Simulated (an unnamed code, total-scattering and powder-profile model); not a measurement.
## Cell from a noisy scan: K3F

Simulated profile: kinematic lines, pseudo-Voigt shape with a Gaussian part from the instrument and a Lorentzian part 0.9λ/(D cos θ) + 4ε tan θ from the sample; no absorption or asymmetry.

Set-up: Cu Kα1+Kα2 X-rays, λ = 1.5406 Å (Kα1); 5° to 55° in steps of 0.013°; instrument width H² = U tan²θ + V tan θ + W with U = 0.00696, V = -0.00525, W = 0.00992 deg²; strongest peak 10000 counts, Poisson noise, background 2 % of it at low angle. The phase is pure K3F. The structure is made up (other elements in a known structure type) and was relaxed with DFT (r2SCAN) in that symmetry; it need not be stable. Peaks picked from the smoothed scan:

```
2θ (°)  height  FWHM (°)
 9.143   100.0     0.252
15.870    15.8     0.255
18.342    37.3     0.268
24.347    37.6     0.279
25.920    28.0     0.273
27.669     6.9     0.274
30.531    21.0     0.304
33.401    14.7     0.296
34.615     7.2     0.286
37.104    41.7     0.342
41.664    28.5     0.331
44.784     0.9     0.320
47.886     3.1     0.282
48.913    10.2     0.377
49.615     4.7     0.407
50.515     1.8     0.235
52.643     2.4     0.242
53.353     3.0     0.510
```

Picked widths are read at half the prominence, so those of peaks with close neighbours or at the end of the range are artefacts. Each line has a Kα2 partner, which isn't picked apart here.

Q: What cell do the peaks give, and how far can it be trusted?

On hexagonal axes (1/d² = 4(h² + hk + k²)/(3a²) + l²/c²) the peaks free of neighbours at other d are 9.143° = 100, 15.870° = 110, 18.342° = 200, 24.347° = 210, 25.920° = 101, 27.669° = 300, 30.531° = 201, 33.401° = 310, 34.615° = 211, 41.664° = 311, 47.886° = 321. Least squares on the picked positions gives a = 11.1595 Å, c = 3.6743 Å, r.m.s. 0.0070° in 2θ. The other picked peaks are weak, overlap or lie at the end of the range, and are left out of the fit. Where Kα1 and Kα2 aren't resolved the maximum lies above the Kα1 position, which biases the cell low.

The simulation used a = 11.1699 Å, c = 3.6773 Å in P6_3/mmc, with crystallites of 40 nm and microstrain 0.0005; 26 lines above 0.2 % of the strongest lie in the range and 18 maxima were picked. The fitted edges miss the true ones by up to 0.0104 Å.

In the true structure no condition holds for general hkl: the lattice is primitive. Further conditions: hhl: l=2n (conditions on zones mark glide planes, those on rows screw axes). Absences alone leave P31c, P-31c, P6_3mc, P-62c and P6_3/mmc; intensities must choose among them.

The run (unnamed code, cell relaxation, r2SCAN, K3F, 8 atoms, k-mesh 4×4×4, cutoff 500 eV) took 2.5 min on 4 threads of Intel Xeon Platinum 8581C at 2.10GHz (Emerald Rapids), shared host.

[Logs are printed without paths, hosts, clocks, repeated set-up lines and the standing remarks that a program may print on its own settings, such as how far it seeks lower states.]

[A formula made up here can match a known compound.]
